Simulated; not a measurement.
Records of electronic-structure calculations.

### 1T-GeClI bilayer (AA) in a perpendicular field

The cell holds 6 atoms: 2 I, 2 Ge and 2 Cl. Its edges and angles: a = 4.069 Å, b = 4.069 Å, c = 27.573 Å, α = 90.0°, β = 90.0°, γ = 120.0°. Regions: layer 1: 1T-GeClI, 3 atoms (1 I, 1 Ge and 1 Cl); layer 2: 1T-GeClI, 3 atoms (1 I, 1 Ge and 1 Cl). Vacuum lies along c.

| Property | Result |
| --- | --- |
| method | plane-wave DFT, PBE-D3(BJ), built-in PAW (and 3 further levels or steps) |
| program | unnamed code |
| settings of one run | cutoff 420 eV, 18×18×1 k-mesh, smearing width 0.02585 eV, 2 layers, stack 1T-GeClI bilayer (AA) |
| cost | 11 runs, 9.6 min in all on 4 threads of Intel Xeon Platinum 8559C (Emerald Rapids), shared host (the runs of this entry) |
| notes | The program’s warnings: xc potential rough in thin density. Semilocal functionals give gaps that are too small, and excitons are not included. The field series itself is without spin-orbit coupling. |
| gap without field | 1.94 eV |
| ionisation energy, upper face | 6.81 eV |
| electron affinity, upper face | 4.87 eV |
| step between the vacuum levels | 1.38 eV |
| equivalent conductor thickness, atoms held | 9.85 Å |
| largest split over 2k that stays linear in k at 0 V/Å | 0.993 eV Å |
| largest split over 2k that stays linear in k at 0.3 V/Å | 1.35 eV Å |

The induced dipole equals that of a perfect conductor 9.85 Å thick, while the outer atoms lie 9.57 Å apart; an out-of-plane ε follows only once a thickness t is chosen, by 1 − 1/ε = 9.85 Å / t. The two faces differ: the vacuum level above lies 1.38 eV higher than the one below.

[Hosts, paths, dates, database ids (printed as entryN), source tags and the programs' standing remarks are cut or masked in the printed files.]

[Maps of the electrostatic potential energy from the program leave out the sawtooth potential of an applied field or a dipole correction, so their vacuum need not be flat; planar profiles and work functions include it.]
